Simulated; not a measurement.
# 1T-SnS2 monolayer in a perpendicular field, part 2 of 2

Wanted: the out-of-plane response of the 1T-SnS2 monolayer. A positive field points along +c.

Plane-wave DFT, r2SCAN-D4, built-in PAW (set soft_1); PAW set soft_1 (the session's first sound run).

So far, equivalent conductor thickness p/(ε₀AE) (Å): step 9 (response, atoms held) 4.69; step 12 (ions relaxed) 4.80.

## 14. Same geometry, cutoff 420 eV, functional LDA (run 2)

The same run in the opposite field.

input.yaml

```yaml
crystal:
  lattice:
    - [3.6595936231, 0.0, 0.0]
    - [-1.8297968115, 3.1693010451, 0.0]
    - [0.0, 0.0, 20.928363052]
  atoms:
    - { symbol: S, position: [0.6666666667, 0.3333333333, 0.4300384114] }
    - { symbol: Sn, position: [0.0, 0.0, 0.5] }
    - { symbol: S, position: [0.3333333333, 0.6666666667, 0.5699615886] }
kpoints:
  mp_grid: { grid: [6, 6, 1] }
hamiltonian:
  xc: lda
  pseudopotentials: { kind: paw, paw: { folder: soft_1 }, xc_functional: pbe }
scf:
  occupations: { method: fermi_dirac, width: 0.02585 }
  convergence: { dr2_threshold: 1.0e-09 }
efield:
  axis: 3
  dipole_correction: true
  ramp_position: 0.9403
  ramp_width: 0.1195
  amplitude: -0.1
output:
  write_potential: true
  write_density: true
  volumetric_format: npy
```

Launch:

```
> dft run input.yaml --threads 4 --pin off --max-ram 6144MiB --backend cpu --events-out ev --progress --plain --runs-dir out
```

Run time: 1.9 s. Hardware: 4 threads of Arm Neoverse V1, shared host; peak memory 0.38 GiB; 5.6 s of CPU time.

The dipole is -0.0306 e·Å.

## 15. Response at this level

This step: plane-wave DFT, LDA, built-in PAW (set soft_1); response to a field along the normal, atoms held; PAW set soft_1.

The two signs of the field give the slope at this level.

Numbers from this step:

```yaml
equivalent_conductor_thickness_p_eps_0ae: 4.772 Å
distance_between_the_outer_atoms: 2.928 Å
```

The induced dipole is that of a conductor 4.77 Å thick.

## 16. Same geometry, cutoff 420 eV, functional PBE

This step: plane-wave DFT, PBE, built-in PAW (set soft_1); PAW set soft_1.

The geometry is kept and the functional is PBE; other changes against the main runs: SCF threshold 1.0e-10 → 1.0e-09 eV, cutoff 500 → 420, k-mesh 18×18×1 → 6×6×1 and no dispersion term, which doesn't act on the electrons.

Changes to input.yaml since step 14:

```diff
@@ -12,4 +12,4 @@
 hamiltonian:
-  xc: lda
-  pseudopotentials: { kind: paw, paw: { folder: soft_1 }, xc_functional: pbe }
+  xc: pbe
+  pseudopotentials: { kind: paw, paw: { folder: soft_1 } }
 scf:
@@ -22,3 +22,3 @@
   ramp_width: 0.1195
-  amplitude: -0.1
+  amplitude: 0.1
 output:
```

The job ended after 1.9 s (4 threads; peak memory 0.39 GiB).

The dipole is 0.0304 e·Å.

## 17. Same geometry, cutoff 420 eV, functional PBE (run 2)

Changes to input.yaml since step 16:

```diff
@@ -22,3 +22,3 @@
   ramp_width: 0.1195
-  amplitude: 0.1
+  amplitude: -0.1
 output:
```

Wall time 2 s (4 threads); peak memory 0.39 GiB; 5.5 s of CPU time.

The dipole is -0.0304 e·Å.

## 18. Response at this level

This step: plane-wave DFT, PBE, built-in PAW (set soft_1); response to a field along the normal, atoms held; PAW set soft_1.

The induced dipole is that of a conductor 4.74 Å thick.

## 19. Same geometry, cutoff 500 eV, functional r2SCAN

This step: plane-wave DFT, r2SCAN, built-in PAW (set soft_1); PAW set soft_1.

The geometry is kept and the functional is r2SCAN; other changes against the main runs: SCF threshold 1.0e-10 → 1.0e-09 eV, k-mesh 18×18×1 → 6×6×1 and no dispersion term, which doesn't act on the electrons.

Changes to input.yaml since step 17:

```diff
@@ -12,3 +12,3 @@
 hamiltonian:
-  xc: pbe
+  xc: r2scan
   pseudopotentials: { kind: paw, paw: { folder: soft_1 } }
@@ -22,3 +22,3 @@
   ramp_width: 0.1195
-  amplitude: -0.1
+  amplitude: 0.1
 output:
```

Wall time 5.1 s (4 threads); peak memory 0.77 GiB; 17 s of CPU time.

The dipole is 0.0300 e·Å.

## 20. Same geometry, cutoff 500 eV, functional r2SCAN (run 2)

Changes to input.yaml since step 19:

```diff
@@ -22,3 +22,3 @@
   ramp_width: 0.1195
-  amplitude: 0.1
+  amplitude: -0.1
 output:
```

The job ended after 5 s (4 threads; peak memory 0.77 GiB; 17 s of CPU time).

The dipole is -0.0300 e·Å.

## 21. Response at this level

This step: plane-wave DFT, r2SCAN, built-in PAW (set soft_1); response to a field along the normal, atoms held; PAW set soft_1.

The induced dipole is that of a conductor 4.69 Å thick.

## 22. Same geometry, cutoff 420 eV, functional HSE06

This step: plane-wave DFT, HSE06, built-in PAW (set soft_1); PAW set soft_1.

The geometry is kept and the functional is HSE06; other changes against the main runs: SCF threshold 1.0e-10 → 1.0e-09 eV, cutoff 500 → 420, k-mesh 18×18×1 → 6×6×1 and no dispersion term, which doesn't act on the electrons.

Changes to input.yaml since step 20:

```diff
@@ -12,3 +12,3 @@
 hamiltonian:
-  xc: r2scan
+  xc: hse06
   pseudopotentials: { kind: paw, paw: { folder: soft_1 } }
@@ -22,3 +22,3 @@
   ramp_width: 0.1195
-  amplitude: -0.1
+  amplitude: 0.1
 output:
```

The job ended after 28 s (4 threads; peak memory 2.6 GiB).

A gap read on the k-mesh alone can miss the band edges.

The dipole is 0.0300 e·Å.

## 23. Same geometry, cutoff 420 eV, functional HSE06 (run 2)

Changes to input.yaml since step 22:

```diff
@@ -22,3 +22,3 @@
   ramp_width: 0.1195
-  amplitude: 0.1
+  amplitude: -0.1
 output:
```

It took 27 s on 4 threads; peak memory 2.5 GiB.

The dipole is -0.0300 e·Å.

## 24. Side by side

Times are for 4 threads of Arm Neoverse V1, shared host. The runs compared:

| no. | functional | field | dipole along the normal (e·Å) | time | memory (GiB) |
| --- | --- | --- | --- | --- | --- |
| 1 | lda | 0.1 V/Å | 0.03058 | 1.9 s | 0.38 |
| 2 | lda | -0.1 V/Å | -0.03059 | 1.9 s | 0.38 |
| 3 | pbe | 0.1 V/Å | 0.03040 | 1.9 s | 0.39 |
| 4 | pbe | -0.1 V/Å | -0.03040 | 2 s | 0.39 |
| 5 | r2scan | 0.1 V/Å | 0.03004 | 5.1 s | 0.77 |
| 6 | r2scan | -0.1 V/Å | -0.03004 | 5 s | 0.77 |
| 7 | hse06 | 0.1 V/Å | 0.02998 | 28 s | 2.6 |
| 8 | hse06 | -0.1 V/Å | -0.02998 | 27 s | 2.5 |

## 25. Response at this level

This step: plane-wave DFT, HSE06, built-in PAW (set soft_1); response to a field along the normal, atoms held; PAW set soft_1.

The induced dipole is that of a conductor 4.68 Å thick.

## 26. The same run with other settings

This step: plane-wave DFT, r2SCAN-D4, built-in PAW (set soft_1).

An input spoilt on purpose, to show how the run answers: it repeats the earlier run at 0.1 V/Å with efield.ramp_position from 0.9403 to 0.475, and scf.max_iter set to 50.

input.yaml, the sections that differ from step 23:

```yaml
kpoints:
  mp_grid: { grid: [18, 18, 1] }
  band_path:
    path: [[0, 0, 0], [0.5, 0, 0], [0.33333333, 0.33333333, 0], [0, 0, 0]]
    npoints: 16
hamiltonian:
  xc: r2scan
  dispersion: d4
  pseudopotentials: { kind: paw, paw: { folder: soft_1 } }
scf:
  occupations: { method: fermi_dirac, width: 0.02585 }
  convergence: { dr2_threshold: 1.0e-10 }
  max_iter: 50
efield:
  axis: 3
  dipole_correction: true
  ramp_position: 0.475
  ramp_width: 0.1195
  amplitude: 0.1
# crystal, output: as in step 23
```

Run time: 0.46 s. Hardware: 4 threads; peak memory 0.34 GiB.

The input was rejected at the start.

The program's message: “Error: efield: ion 1 (Sn) at fractional coordinate 0.5000 along the field axis lies inside the sawtooth ramp with 2 of the planes that the density is read on at each end, [0.4625, 0.6070] — the ramp m …”

The fault put into the input: the ramp among the atoms.

## 27. A changed input

An input spoilt on purpose, to show how the run answers: it repeats the earlier run at 0.1 V/Å with efield.ramp_width from 0.1195 to 0.9, and scf.max_iter set to 75.

Changes to input.yaml since step 26:

```diff
@@ -21,3 +21,3 @@
   convergence: { dr2_threshold: 1.0e-10 }
-  max_iter: 50
+  max_iter: 75
 efield:
@@ -25,4 +25,4 @@
   dipole_correction: true
-  ramp_position: 0.475
-  ramp_width: 0.1195
+  ramp_position: 0.9403
+  ramp_width: 0.9
   amplitude: 0.1
```

Elapsed: 0.45 s, on 4 threads; peak memory 0.34 GiB.

The program refused the input before any cycle.

The program's message: “Error: efield: ion 0 (S) at fractional coordinate 0.4300 along the field axis lies inside the sawtooth ramp with 2 of the planes that the density is read on at each end, [0.9278, 0.8528] — the ramp mu …”

The fault put into the input: a ramp so wide that it reaches the atoms.

## 28. Summary of results

```yaml
gap_without_field: 1.97 eV
ionisation_energy_upper_face: 7.11 eV
electron_affinity_upper_face: 5.14 eV
equivalent_conductor_thickness_atoms_held: 4.69 Å
equivalent_conductor_thickness_atoms_relaxed: 4.80 Å
equivalent_conductor_thickness_lda: 4.77 Å
equivalent_conductor_thickness_pbe: 4.74 Å
equivalent_conductor_thickness_r2scan: 4.69 Å
equivalent_conductor_thickness_hse06: 4.68 Å
```

**Reading.** The induced dipole equals that of a perfect conductor 4.69 Å thick, while the outer atoms lie 2.93 Å apart; an out-of-plane ε follows only once a thickness t is chosen, by 1 − 1/ε = 4.69 Å / t. The gap stays within 0.01 eV of 1.97 eV over the fields run, up to 0.35 V/Å in size. Letting the atoms follow the field adds 0.12 Å to the equivalent conductor thickness: the ionic part of the response. Across the functionals the thickness runs from 4.68 to 4.77 Å; those runs use a coarser k-mesh, so they are to be compared with each other. Semilocal functionals give gaps that are too small, and excitons are not included. Spin-orbit coupling is left out, which matters for the bands of elements this heavy.

[Logs are printed without paths, hosts, clocks, repeated set-up lines and the standing remarks that a program may print on its own settings, such as how far it seeks lower states.]

[Hosts, paths, dates, database ids (printed as entryN), source tags and the programs' standing remarks are cut or masked in the printed files.]

[Maps of the electrostatic potential energy from the program leave out the sawtooth potential of an applied field or a dipole correction, so their vacuum need not be flat; planar profiles and work functions include it.]
